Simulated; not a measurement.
# Ir(111) / 3.5 Å vacuum / Pt(111): current against voltage

Do two unlike metals across vacuum rectify? Test case: Ir(111) / 3.5 Å vacuum / Pt(111).

Calculated with an electronic-structure code; plane-wave DFT, LDA, PAW files; density and current solved under bias between two reservoirs (Landauer), atoms on ideal sites; PAW set soft_1.

## (1) Set-up

The cell holds 22 atoms: 11 Ir and 11 Pt. Its edges and angles: a = 2.715 Å, b = 2.715 Å, c = 63.292 Å, α = 90.0°, β = 90.0°, γ = 120.0°. It derives from Ir and Pt. Regions: left lead, 11 atoms (11 Ir); right lead, 11 atoms (11 Pt). Vacuum lies along c.

## (2) Current against voltage

The density is solved on a 8×8 mesh with one point along the slab's normal, since vacuum closes the cell; the transmission takes a finer 24×24 mesh, because tunnelling weighs small parts of the zone. The current is taken at 300 K, and the energy step of 0.036 eV resolves that Fermi function; the density is filled with the wider smearing of 0.1 eV, which the coarser mesh needs. The outer part of each lead acts as a reservoir. Both signs of the bias are run because the two electrodes differ.

Input file input.yaml:

```yaml
crystal:
  lattice:
    - [2.7148657757, 0.0, 0.0]
    - [-1.3574328878, 2.3511427296, 0.0]
    - [0.0, 0.0, 63.2916317932]
  atoms:
    - { symbol: Ir, position: [0.0, 0.0, 0.1105991393] }
    - { symbol: Ir, position: [0.3333333333, 0.6666666667, 0.145622389] }
    - { symbol: Ir, position: [0.6666666667, 0.3333333333, 0.1806456387] }
    - { symbol: Ir, position: [0.0, 0.0, 0.2156688883] }
    - { symbol: Ir, position: [0.3333333333, 0.6666666667, 0.250692138] }
    - { symbol: Ir, position: [0.6666666667, 0.3333333333, 0.2857153877] }
    - { symbol: Ir, position: [0.0, 0.0, 0.3207386374] }
    - { symbol: Ir, position: [0.3333333333, 0.6666666667, 0.3557618871] }
    - { symbol: Ir, position: [0.6666666667, 0.3333333333, 0.3907851368] }
    - { symbol: Ir, position: [0.0, 0.0, 0.4258083865] }
    - { symbol: Ir, position: [0.3333333333, 0.6666666667, 0.4608316362] }
    - { symbol: Pt, position: [0.0, 0.0, 0.5161312058] }
    - { symbol: Pt, position: [0.3333333333, 0.6666666667, 0.5534581713] }
    - { symbol: Pt, position: [0.6666666667, 0.3333333333, 0.5907851368] }
    - { symbol: Pt, position: [0.0, 0.0, 0.6281121023] }
    - { symbol: Pt, position: [0.3333333333, 0.6666666667, 0.6654390678] }
    - { symbol: Pt, position: [0.6666666667, 0.3333333333, 0.7027660333] }
    - { symbol: Pt, position: [0.0, 0.0, 0.7400929988] }
    - { symbol: Pt, position: [0.3333333333, 0.6666666667, 0.7774199642] }
    - { symbol: Pt, position: [0.6666666667, 0.3333333333, 0.8147469297] }
    - { symbol: Pt, position: [0.0, 0.0, 0.8520738952] }
    - { symbol: Pt, position: [0.3333333333, 0.6666666667, 0.8894008607] }
kpoints:
  mp_grid: { grid: [8, 8, 1] }
hamiltonian:
  xc: lda
  pseudopotentials: { kind: paw, paw: { folder: soft_1 }, xc_functional: pbe }
scf:
  occupations: { method: fermi_dirac, width: 0.1 }
  max_iter: 80
output:
  current_voltage:
    leads: [[4, 5], [15, 16]]
    bias: [0.8, -0.8, 1.6, -1.6]
    kmesh: [24, 24]
    de: 0.036
    electrode_ends: [10, 11]
  write_potential: true
  write_density: true
  volumetric_format: npy
  elf: true
```

Launch:

```
$ dft run input.yaml --threads 4 --pin off --max-ram 15360MiB --backend cpu --events-out ev --progress --plain --runs-dir out
```

Numbers of over 12 decimals in the logs are rounded to 6 here.

Output:

```text
Engine: dft, aarch64-unknown-linux-gnu
Pseudopotentials: kind: paw
Pseudopotential: Ir, paw, valence charge 17, recommended cutoff 420 eV (normal), soft_1/Ir.paw
Pseudopotential: Pt, paw, valence charge 18, recommended cutoff 420 eV (normal), soft_1/Pt.paw
Functional definition: SPW92
  exchange = slater_x
  correlation = pw_c
Crystal: 22 atoms, lattice volume = 403.993 Å³
Basis set: ecut = 420 eV, 7993 PW (Γ)
Bands: 231, of which v1, the nominal top of the filled ones, is band 193 counted from 1 (192 counted from 0)
Symmetry: 6 space group operations
Space group: P3m1 (ITA 156), of the structure as read, at distance tolerance 7.4e-5 Å
k-points: 10 of 64 (time reversal used)
Non-local potential: Ir, projectors of the file, l = 0: 3, l = 1: 2, l = 2: 2, l = 3: 1
Non-local potential: Pt, projectors of the file, l = 0: 3, l = 1: 2, l = 2: 2, l = 3: 1
PAW form: soft (Blöchl's): semilocal exchange-correlation on the pseudo side does not see the compensation charge
PAW frozen core: Ir, regenerated for the run's functional, and the local potential with it (the file was generated under x = pbe(κ = 0.804, μ = 0.219515), c = pbe(β = 0.066725))
PAW frozen core: Pt, regenerated for the run's functional, and the local potential with it (the file was generated under x = pbe(κ = 0.804, μ = 0.219515), c = pbe(β = 0.066725))
PAW one-centre angular grid: Ir, 590 points (default); XC on 64 Gauss nodes
PAW one-centre angular grid: Pt, 590 points (default); XC on 64 Gauss nodes
Initial density: superposition of atomic densities (neutral atoms: chi_scale 0, normalization atom)
Initial wavefunctions: pseudopotential atomic-orbital guess
Functional: x = slater, c = lda
SCF iter   1: F=—  HF=-263036.262810 eV  |F-HF|=—  |Δ(HF+E_count)|=         —  Δρ=1.65e-1  dr2=2.18e4  ethr=3.10e-3  ⟨swp⟩=6.9  Hψ=8800  notcnv=0  defer=43
preconditioner: auto → LDOS  [metal: Δε(μ)=0.012 eV  Ē_g=7.566 eV  σ=0.100 eV  W_gap=0.03  n_scr=108 (ndim 8)  ℏωp=26.7 eV  f_vac=0.173  D(μ)=24.75/eV (n_scr^D=312)  β→1.0]
SCF iter   2: F=—  HF=-263026.512185 eV  |F-HF|=—  |Δ(HF+E_count)|=    9.75e0  Δρ=1.11e-1  dr2=3.61e3  ethr=3.10e-3  ⟨swp⟩=3.0  Hψ=5715  notcnv=0  defer=120
SCF iter   3: F=—  HF=-263016.112569 eV  |F-HF|=—  |Δ(HF+E_count)|=    1.04e1  Δρ=2.63e-2  dr2=8.12e2  ethr=3.10e-3  ⟨swp⟩=2.3  Hψ=4722  notcnv=0  defer=126
SCF iter   4: F=—  HF=-263015.422229 eV  |F-HF|=—  |Δ(HF+E_count)|=   6.90e-1  Δρ=7.67e-3  dr2=1.11e1  ethr=3.10e-3  ⟨swp⟩=1.9  Hψ=2993  notcnv=0  defer=122
SCF iter   5: F=—  HF=-263015.390224 eV  |F-HF|=—  |Δ(HF+E_count)|=   3.20e-2  Δρ=3.14e-3  dr2=9.54e-1  ethr=2.87e-3  ⟨swp⟩=2.1  Hψ=2972  notcnv=0  defer=114
SCF iter   6: F=—  HF=-263015.352952 eV  |F-HF|=—  |Δ(HF+E_count)|=   3.73e-2  Δρ=1.28e-3  dr2=3.13e-1  ethr=2.48e-4  ⟨swp⟩=1.9  Hψ=3150  notcnv=0  defer=114
SCF iter   7: F=—  HF=-263015.352246 eV  |F-HF|=—  |Δ(HF+E_count)|=   7.06e-4  Δρ=6.02e-4  dr2=2.13e-2  ethr=8.14e-5  ⟨swp⟩=1.4  Hψ=2351  notcnv=0  defer=114
SCF iter   8: F=—  HF=-263015.352013 eV  |F-HF|=—  |Δ(HF+E_count)|=   2.33e-4  Δρ=2.29e-4  dr2=1.02e-3  ethr=5.54e-6  ⟨swp⟩=1.5  Hψ=2692  notcnv=0  defer=114
SCF iter   9: F=—  HF=-263015.352019 eV  |F-HF|=—  |Δ(HF+E_count)|=   6.69e-6  Δρ=8.98e-5  dr2=7.09e-4  ethr=2.65e-7  ⟨swp⟩=1.8  Hψ=2893  notcnv=0  defer=114
SCF iter  10: F=—  HF=-263015.351975 eV  |F-HF|=—  |Δ(HF+E_count)|=   4.43e-5  Δρ=2.44e-5  dr2=6.02e-5  ethr=1.84e-7  ⟨swp⟩=1.1  Hψ=2295  notcnv=0  defer=114
SCF iter  11: F=—  HF=-263015.353022 eV  |F-HF|=—  |Δ(HF+E_count)|=   1.05e-3  Δρ=1.07e-5  dr2=3.35e-6  ethr=1.56e-8  ⟨swp⟩=1.8  Hψ=2877  notcnv=0  defer=114
SCF iter  12: F=—  HF=-263015.353022 eV  |F-HF|=—  |Δ(HF+E_count)|=   3.87e-8  Δρ=3.06e-6  dr2=3.30e-7  ethr=8.71e-10  ⟨swp⟩=2.1  Hψ=3734  notcnv=0  defer=114
SCF iter  13: F=-263015.353022 eV  HF=-263015.353022 eV  |F-HF|=4.95e-8  |Δ(HF+E_count)|=   1.16e-9  Δρ=1.61e-6  dr2=5.32e-8  ethr=2.60e-11  ⟨swp⟩=12.5  Hψ=7824  notcnv=0
SCF 1 converged in 13 iterations: F = -263015.353022 eV  dr2 = 5.32e-8
  greatest PAW one-centre occupation: 1.000 electrons in one spin orbital (limit 2), on the Ir atom at site 2 (counted from 0), in its partial waves of l = 0
bias +0 V, iteration  1: dr2 1.35e-1 eV, mean Fermi level 18.0000 eV
bias +0 V, iteration  2: dr2 3.20e-3 eV, mean Fermi level 18.0008 eV
bias +0 V, iteration  3: dr2 1.41e-3 eV, mean Fermi level 18.0019 eV
bias +0 V, iteration  4: dr2 2.24e-4 eV, mean Fermi level 18.0019 eV
bias +0 V, iteration  5: dr2 5.65e-5 eV, mean Fermi level 18.0019 eV
bias +0 V, iteration  6: dr2 1.02e-5 eV, mean Fermi level 18.0019 eV
bias +0 V, iteration  7: dr2 5.65e-7 eV, mean Fermi level 18.0020 eV
bias +0 V, iteration  8: dr2 1.39e-7 eV, mean Fermi level 18.0020 eV
bias +0 V, iteration  9: dr2 3.17e-8 eV, mean Fermi level 18.0020 eV
bias +0.8 V, iteration  1: dr2 3.55e3 eV, mean Fermi level 18.0693 eV
bias +0.8 V, iteration  2: dr2 6.12e2 eV, mean Fermi level 18.0520 eV
bias +0.8 V, iteration  3: dr2 2.84e1 eV, mean Fermi level 18.0100 eV
bias +0.8 V, iteration  4: dr2 7.49e-2 eV, mean Fermi level 18.0139 eV
bias +0.8 V, iteration  5: dr2 6.01e-3 eV, mean Fermi level 18.0157 eV
bias +0.8 V, iteration  6: dr2 6.69e-4 eV, mean Fermi level 18.0161 eV
bias +0.8 V, iteration  7: dr2 1.55e-4 eV, mean Fermi level 18.0158 eV
bias +0.8 V, iteration  8: dr2 4.41e-6 eV, mean Fermi level 18.0157 eV
bias +0.8 V, iteration  9: dr2 1.25e-6 eV, mean Fermi level 18.0157 eV
bias +0.8 V, iteration 10: dr2 2.33e-7 eV, mean Fermi level 18.0157 eV
bias +0.8 V, iteration 11: dr2 5.20e-9 eV, mean Fermi level 18.0157 eV
bias -0.8 V, iteration  1: dr2 1.74e1 eV, mean Fermi level 17.9962 eV
bias -0.8 V, iteration  2: dr2 2.11e0 eV, mean Fermi level 17.9942 eV
bias -0.8 V, iteration  3: dr2 2.75e-2 eV, mean Fermi level 17.9953 eV
bias -0.8 V, iteration  4: dr2 2.04e-3 eV, mean Fermi level 17.9954 eV
bias -0.8 V, iteration  5: dr2 1.55e-3 eV, mean Fermi level 17.9938 eV
bias -0.8 V, iteration  6: dr2 2.78e-4 eV, mean Fermi level 17.9940 eV
bias -0.8 V, iteration  7: dr2 5.67e-5 eV, mean Fermi level 17.9942 eV
bias -0.8 V, iteration  8: dr2 2.99e-6 eV, mean Fermi level 17.9942 eV
bias -0.8 V, iteration  9: dr2 4.18e-7 eV, mean Fermi level 17.9942 eV
bias -0.8 V, iteration 10: dr2 6.62e-7 eV, mean Fermi level 17.9942 eV
bias -0.8 V, iteration 11: dr2 9.75e-8 eV, mean Fermi level 17.9942 eV
bias +1.6 V, iteration  1: dr2 9.70e1 eV, mean Fermi level 18.0448 eV
bias +1.6 V, iteration  2: dr2 1.00e2 eV, mean Fermi level 18.0299 eV
bias +1.6 V, iteration  3: dr2 9.31e0 eV, mean Fermi level 18.0362 eV
bias +1.6 V, iteration  4: dr2 1.05e-1 eV, mean Fermi level 18.0371 eV
bias +1.6 V, iteration  5: dr2 8.75e-3 eV, mean Fermi level 18.0374 eV
bias +1.6 V, iteration  6: dr2 6.05e-3 eV, mean Fermi level 18.0365 eV
bias +1.6 V, iteration  7: dr2 2.10e-2 eV, mean Fermi level 18.0347 eV
bias +1.6 V, iteration  8: dr2 2.23e-3 eV, mean Fermi level 18.0356 eV
bias +1.6 V, iteration  9: dr2 3.99e-4 eV, mean Fermi level 18.0359 eV
[...]
bias -1.6 V, iteration  5: dr2 6.34e-2 eV, mean Fermi level 17.9983 eV
bias -1.6 V, iteration  6: dr2 6.14e-2 eV, mean Fermi level 17.9919 eV
bias -1.6 V, iteration  7: dr2 5.30e-3 eV, mean Fermi level 17.9941 eV
bias -1.6 V, iteration  8: dr2 5.25e-4 eV, mean Fermi level 17.9952 eV
bias -1.6 V, iteration  9: dr2 2.12e-4 eV, mean Fermi level 17.9948 eV
bias -1.6 V, iteration 10: dr2 3.80e-4 eV, mean Fermi level 17.9939 eV
bias -1.6 V, iteration 11: dr2 9.09e-6 eV, mean Fermi level 17.9945 eV
bias -1.6 V, iteration 12: dr2 1.95e-5 eV, mean Fermi level 17.9947 eV
bias -1.6 V, iteration 13: dr2 5.92e-7 eV, mean Fermi level 17.9947 eV
bias -1.6 V, iteration 14: dr2 4.33e-7 eV, mean Fermi level 17.9946 eV
bias -1.6 V, iteration 15: dr2 2.35e-7 eV, mean Fermi level 17.9946 eV
bias -1.6 V, iteration 16: dr2 3.01e-8 eV, mean Fermi level 17.9946 eV
transmission: 224 of 2196 steps passed
transmission: 440 of 2196 steps passed
[...]
transmission: 2196 of 2196 steps passed
WARN: The output density's exchange-correlation potential varies sharply where the density is thin. Do not read a vacuum level from v_tot or v_xc, or from such a field of the output density. On a cell that repeats whose density bears no net charge and no dipole along the vacuum's axis use v_es (v_loc + v_h of the components); under efield.dipole_correction with no amplitude use v_es + v_field, which holds any externa [...]
SCF converged after 13 iterations
Free energy (F): -263015.353022 eV
Harris-Foulkes:  -263015.353022 eV  (|F-HF|=4.95e-8)
Internal energy: -263014.237811 eV  (E = F + TS)
E sigma→0 (E₀):  -263014.795417 eV
Entropy (-TS):   -1.115211 eV (-50.691 meV/atom)
Fermi energy:    17.998271 eV
--- Per-component energies (eV) ---
  E_band       = -4817.104815
  E_kinetic    = 12508.381307
  E_local      = -721356.641737  (includes V_loc(G=0)·N_el)
  E_nonlocal   = 4487.425701
  E_hartree    = 356029.857511
  E_xc         = -5059.191814
  E_vxc        = -5802.186009  (∫ρ·V_xc dr)
  E_paw        = -200210.165899  (= ΣΔE_a)
  E_vpaw       = -6713.873214  (= ΣTr[D̂ρ^β])
  E_aug_tail   = 0.015790  (compensation charges beyond the density's cutoff)
  E_ewald      = 290576.449824
  E_core_change = 9.631504  (= ΣΔE_core)
  E_smearing   = -1.115211  (= −TS)
  E_closure    = -0.000000  (closes the sum)
  Σ components = -263015.353022   (vs F -263015.353022, Δ=0.00e0)
--- Band table (eV; the first three rows and the last of 10) ---
  k-point 0: bands = [... 189 lower, 16.7805, 16.8084, 16.8084, 16.9473, 16.9473, 17.0210, 17.0210, 17.0300, ... 34 higher]
  k-point 1: bands = [... 189 lower, 16.6425, 16.6611, 16.7918, 16.8766, 16.9177, 16.9780, 17.0112, 17.1194, ... 34 higher]
  k-point 2: bands = [... 189 lower, 16.8369, 16.8838, 17.0273, 17.0314, 17.0431, 17.2187, 17.2458, 17.3864, ... 34 higher]
  k-point 9: bands = [... 189 lower, 18.0956, 18.1169, 18.3281, 18.4089, 18.5069, 18.6639, 18.6781, 18.8303, ... 34 higher]
--- Current–voltage curve ---
  leads      : [4, 5] from 7.00 to 29.17 and [15, 16] from 32.67 to 56.29 Å, reservoirs outside 21.11 and 41.26
  electrodes : end at 29.17 and 32.67 Å
  density    : 252 bands, filled at a thermal energy of 1.000e-1 eV; current at 300 K
  bias (V)   current (A)   every other point   every other energy   edges, levels   drop (V)   electrons moved   misfit (meV)   iterations
        +0      0.0000e0            0.0000e0             0.0000e0        0.0000e0     +0.000            0.00e0           31.8   9
      +0.8     2.4524e-5           2.4654e-5            2.4528e-5       5.6485e-8     +0.695           1.27e-2           41.4   11
      -0.8    -3.8482e-5          -3.7458e-5           -3.8492e-5       7.7298e-8     -0.609          -9.09e-3           34.3   11
      +1.6     4.7559e-5           4.5952e-5            4.7549e-5       4.9549e-9     +1.395           2.41e-2           54.5   16
      -1.6    -6.4579e-5          -6.4215e-5           -6.4550e-5       2.9915e-7     -1.297          -1.96e-2           38.1   16
  At 0 V the conductance is 4.0084e-5 S, 6.2798e14 S/m².
```

Run time: 19 min. Hardware: 4 threads of Arm Neoverse V1, shared host; peak memory 2.8 GiB; 64 min of CPU time.

This step gave:

```
free energy                               : -263015.3530 eV
energy at zero smearing                   : -263014.7954 eV
Fermi energy                              : 18.00 eV
conductance at 0 V                        : 6.28e14 S/m²
conductance at 0 V per cell               : 0.5173 G₀
current at 0.8 V                          : 2.45e-5 A
voltage drop at 0.8 V                     : 0.6955 V
current at -0.8 V                         : -3.85e-5 A
voltage drop at -0.8 V                    : -0.6090 V
current at 1.6 V                          : 4.76e-5 A
voltage drop at 1.6 V                     : 1.395 V
current at -1.6 V                         : -6.46e-5 A
voltage drop at -1.6 V                    : -1.297 V
cell area                                 : 6.383 Å²
I/V at the lowest positive bias, per cell : 0.3957 G₀
```

Cell area 6.383 Å². Table of current through one cell, I by bias:

```
bias (V)  current through one cell, I (μA)
   -1.60                             -64.6
   -0.80                             -38.5
    0.00                                 0
    0.80                              24.5
    1.60                              47.6
```

Curves for up to five of the biases; the window between the two Fermi levels is ±V/2. Table of transmission per spin, zone mean by energy, zero at the mean Fermi level; read off at these points:

```
energy (eV)    0 V  0.8 V  -0.8 V  1.6 V  -1.6 V
     -1.080      -      -       -  0.440   0.498
     -1.008      -      -       -  0.419   0.522
     -0.900      -      -       -  0.424   0.521
     -0.828      -      -       -  0.427   0.486
     -0.720      -      -       -  0.463   0.488
     -0.648      -  0.486   0.674  0.441   0.530
     -0.576      -  0.482   0.681  0.436   0.606
     -0.468      -  0.485   0.692  0.406   0.651
     -0.396      -  0.483   0.676  0.400   0.623
     -0.288  0.634  0.451   0.688  0.372   0.622
     -0.216  0.585  0.448   0.711  0.349   0.604
     -0.144  0.546  0.427   0.709  0.341   0.634
     -0.036  0.529  0.428   0.655  0.349   0.590
      0.000  0.521  0.424   0.646  0.359   0.594
      0.036  0.500  0.405   0.622  0.370   0.605
      0.144  0.447  0.313   0.569  0.361   0.576
      0.216  0.411  0.317   0.568  0.378   0.520
      0.288  0.378  0.329   0.521  0.389   0.458
      0.396      -  0.365   0.440  0.350   0.420
      0.468      -  0.372   0.396  0.359   0.402
      0.576      -  0.364   0.356  0.378   0.377
      0.648      -  0.372   0.344  0.400   0.357
      0.720      -      -       -  0.395   0.341
      0.828      -      -       -  0.393   0.328
      0.900      -      -       -  0.396   0.330
      1.008      -      -       -  0.400   0.330
      1.080      -      -       -  0.385   0.333
```

Table of open channels of the leads at 0 V, zone mean by energy, zero at the Fermi level:

```csv
energy (eV),channels left,channels right
-0.288,1.45,1.79
-0.252,1.45,1.82
-0.216,1.49,1.76
-0.180,1.58,1.72
-0.144,1.56,1.64
-0.108,1.57,1.63
-0.072,1.61,1.63
-0.036,1.62,1.59
0.000,1.64,1.5
0.036,1.65,1.35
0.072,1.65,1.23
0.108,1.66,1.17
0.144,1.70,1.12
0.180,1.68,1.09
0.216,1.76,1.06
0.252,1.72,0.969
0.288,1.69,0.865
```

The Hartree potential energy less that at 0 V, planar mean (0.8 V) oscillates, so the rows of the table below give means over windows of 2.5 Å about each position, cut where the curve ends. Its maxima inside the range that stand out by 2 % of the span (Å: eV): 6.3: 0.415, 15.9: 0.402, 18.2: 0.394, 20.3: 0.375, 22.6: 0.375, 24.7: 0.369, 26.9: 0.356, 33.6: -0.296, 36.3: -0.325, 38.5: -0.321, 40.8: -0.325, 43.3: -0.331, 45.7: -0.341, 47.9: -0.355. Its minima: 15.0: 0.382, 17.0: 0.366, 19.2: 0.350, 21.6: 0.340, 23.9: 0.333, 25.7: 0.320, 32.7: -0.325, 35.1: -0.359, 37.4: -0.354, 39.6: -0.365, 42.0: -0.365, 44.5: -0.376, 46.8: -0.382, 57.0: -0.387.

The Hartree potential energy less that at 0 V, planar mean by z; means over each step:

| z (Å) | 0.8 V (eV) | -0.8 V (eV) | 1.6 V (eV) | -1.6 V (eV) |
| --- | --- | --- | --- | --- |
| 0.0 | 0.0612 | -0.0628 | 0.137 | -0.109 |
| 2.5 | 0.201 | -0.202 | 0.415 | -0.386 |
| 5.0 | 0.370 | -0.369 | 0.749 | -0.720 |
| 7.5 | 0.414 | -0.406 | 0.835 | -0.805 |
| 10.0 | 0.411 | -0.402 | 0.830 | -0.798 |
| 12.5 | 0.405 | -0.393 | 0.819 | -0.782 |
| 15.0 | 0.392 | -0.376 | 0.792 | -0.755 |
| 17.5 | 0.377 | -0.353 | 0.757 | -0.721 |
| 20.0 | 0.357 | -0.316 | 0.717 | -0.672 |
| 22.5 | 0.350 | -0.315 | 0.697 | -0.665 |
| 25.0 | 0.339 | -0.289 | 0.670 | -0.620 |
| 27.5 | 0.325 | -0.286 | 0.629 | -0.634 |
| 30.0 | 0.185 | -0.171 | 0.305 | -0.406 |
| 32.5 | -0.282 | 0.242 | -0.583 | 0.435 |
| 35.0 | -0.335 | 0.286 | -0.682 | 0.582 |
| 37.5 | -0.336 | 0.283 | -0.683 | 0.623 |
| 40.0 | -0.341 | 0.291 | -0.687 | 0.621 |
| 42.5 | -0.344 | 0.299 | -0.689 | 0.636 |
| 45.0 | -0.354 | 0.336 | -0.704 | 0.691 |
| 47.5 | -0.366 | 0.359 | -0.725 | 0.736 |
| 50.0 | -0.377 | 0.379 | -0.745 | 0.770 |
| 52.5 | -0.383 | 0.389 | -0.759 | 0.788 |
| 55.0 | -0.386 | 0.391 | -0.764 | 0.792 |
| 57.5 | -0.371 | 0.374 | -0.730 | 0.759 |
| 60.0 | -0.231 | 0.230 | -0.443 | 0.474 |
| 62.5 | -0.0680 | 0.0662 | -0.119 | 0.148 |

ELF in the ca plane at fractional y = 0.667, with atoms of Ir and Pt within 0.2 Å of it. It is the smooth field of the valence electrons, not physical close to the nuclei.

Values, 5 rows by 16 columns, each cell a mean:
```
0.29 0.36 0.36 0.33 0.42 0.27 0.32 0.25 0.14 0.36 0.37 0.23 0.28 0.23 0.41 0.31
0.33 0.32 0.33 0.30 0.34 0.30 0.38 0.25 0.14 0.32 0.31 0.26 0.38 0.25 0.35 0.28
0.45 0.29 0.26 0.22 0.28 0.36 0.55 0.33 0.13 0.26 0.25 0.36 0.56 0.30 0.26 0.20
0.45 0.30 0.25 0.20 0.29 0.37 0.53 0.35 0.13 0.25 0.25 0.37 0.58 0.30 0.25 0.18
0.37 0.30 0.29 0.28 0.31 0.32 0.46 0.27 0.14 0.29 0.28 0.30 0.46 0.27 0.30 0.25
```
Columns run along c (16.0 Å, from fractional 0.36 to 0.61 of the cell), rows up along a (2.7 Å). Atoms in or near the plane, at fractional coordinates: Ir at (0.46, 0.33), Pt at (0.55, 0.33).

Electrostatic potential energy in the ca plane at fractional y = 0.667, with atoms of Ir and Pt within 0.2 Å of it. With pseudopotentials it is smooth inside the atoms' cores, unlike the true potential.

Values in eV, 5 rows by 16 columns, each cell a mean:
```
 17   2  -4   8 -10  17  15  21  22   1  -1  19  15  18  -8   8
  7   8   4  13   1  14  -4  17  22   9   8  14  -3  17   2  13
-20  16  17  19  16   3 -46   2  23  19  18  -4 -45   8  17  19
-26  17  18  20  17   0 -50  -2  23  20  19  -8 -49   6  18  20
 -1  12  10  15   7  12 -19  13  22  12  11   9 -19  15   9  16
```
Columns run along c (16.0 Å, from fractional 0.36 to 0.61 of the cell; values clipped at the 3rd and 97th percentile), rows up along a (2.7 Å). Atoms in or near the plane, at fractional coordinates: Ir at (0.46, 0.33), Pt at (0.55, 0.33).

[end of part 1 of 2]

[Logs are printed without paths, hosts, clocks, repeated set-up lines and the standing remarks that a program may print on its own settings, such as how far it seeks lower states.]

[Hosts, paths, dates, database ids (printed as entryN), source tags and the programs' standing remarks are cut or masked in the printed files.]
